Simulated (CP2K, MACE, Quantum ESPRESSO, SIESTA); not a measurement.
# Counterpoise by hand: W(100) on TaN(100), film 1.6 A thick (56 atoms), CP2K double zeta, PBE+D3(BJ)

The cell holds 56 atoms (24 N, 24 Ta and 8 W). Recipe: W(100) slab, 1 repeats (1.6 Å between outer planes), strained in the plane by up to 1.9 % to a cell of 39 Å^2 of TaN(100) (3 repeats); 14 Å of vacuum, lowest layers held; starting gap 2.15 Å. Of 2 lateral registries the lowest after a short relaxation was kept. Relaxed with the MACE-MP-0b2 potential. Lattice constants are starting values near those of PBE.

Calculated with CP2K 2026.2: PBE+D3(BJ); DZVP-MOLOPT-SR, GTH-PBE potentials, 600 Ry; k-points 2×1×1. All runs use one cell and frozen positions; the face is 39.07 Å².

```
                                              run  free energy (eV)
                                       whole cell        -59430.023
                                 lower part alone        -44571.044
                                 upper part alone        -14840.176
lower part, with the upper part's basis functions        -44571.176
upper part, with the lower part's basis functions        -14840.355
```

Task: Find the interaction energy per area with and without counterpoise, and the basis set superposition error of each part.

**Working.**

Uncorrected: -59430.023 − (-44571.044) − (-14840.176) = -18.803 eV, or -481.2 meV/Å².

The added functions change the lower part by -44571.176 − (-44571.044) = -0.132 eV and the upper part by -14840.355 − (-14840.176) = -0.179 eV, both downwards, as a larger basis should.

Counterpoise: -59430.023 − (-44571.176) − (-14840.355) = -18.492 eV, or -473.3 meV/Å².

A plane-wave run of the same three cells (Quantum ESPRESSO, PBE+D3(BJ); plane waves, SSSP efficiency, 60/480 Ry; k-points 2×1×1), whose basis doesn't follow the atoms, gives -18.407 eV, or -471.1 meV/Å². The uncorrected value lies 10.1 meV/Å² from it and the corrected one 2.2, on the same side. The dispersion terms, which don't depend on the basis, add -84.4 meV/Å² here and -85.0 in the plane-wave runs, so the programs' settings for them differ; with each taken off, the corrected value is -388.9 against -386.2 meV/Å².

Limits: the two programs also differ in potentials, and the geometry isn't a DFT minimum.

Measured cost of this study's runs, whether or not they are used above (PBE+D3(BJ), k-mesh 2×1×1), on shared hosts:

| program | run | formula | atoms | basis | hardware | runs | wall time |
| --- | --- | --- | --- | --- | --- | --- | --- |
| Quantum ESPRESSO's pw.x | SCF | Ta3WN3 | 56 | – | 4 MPI ranks of Arm Neoverse V1 | 1 | 47 min |
| Quantum ESPRESSO's pw.x | SCF | TaN | 48 | – | 4 MPI ranks of Arm Neoverse V1 | 1 | 24 min |
| Quantum ESPRESSO's pw.x | SCF | W | 8 | – | 4 MPI ranks of Arm Neoverse V1 | 1 | 5.2 min |

[Logs are printed without paths, hosts, clocks, repeated set-up lines and the standing remarks that a program may print on its own settings, such as how far it seeks lower states.]

[Hosts, paths, dates, database ids (printed as entryN), source tags and the programs' standing remarks are cut or masked in the printed files.]

[This study's Quantum ESPRESSO runs used version 7.5.]
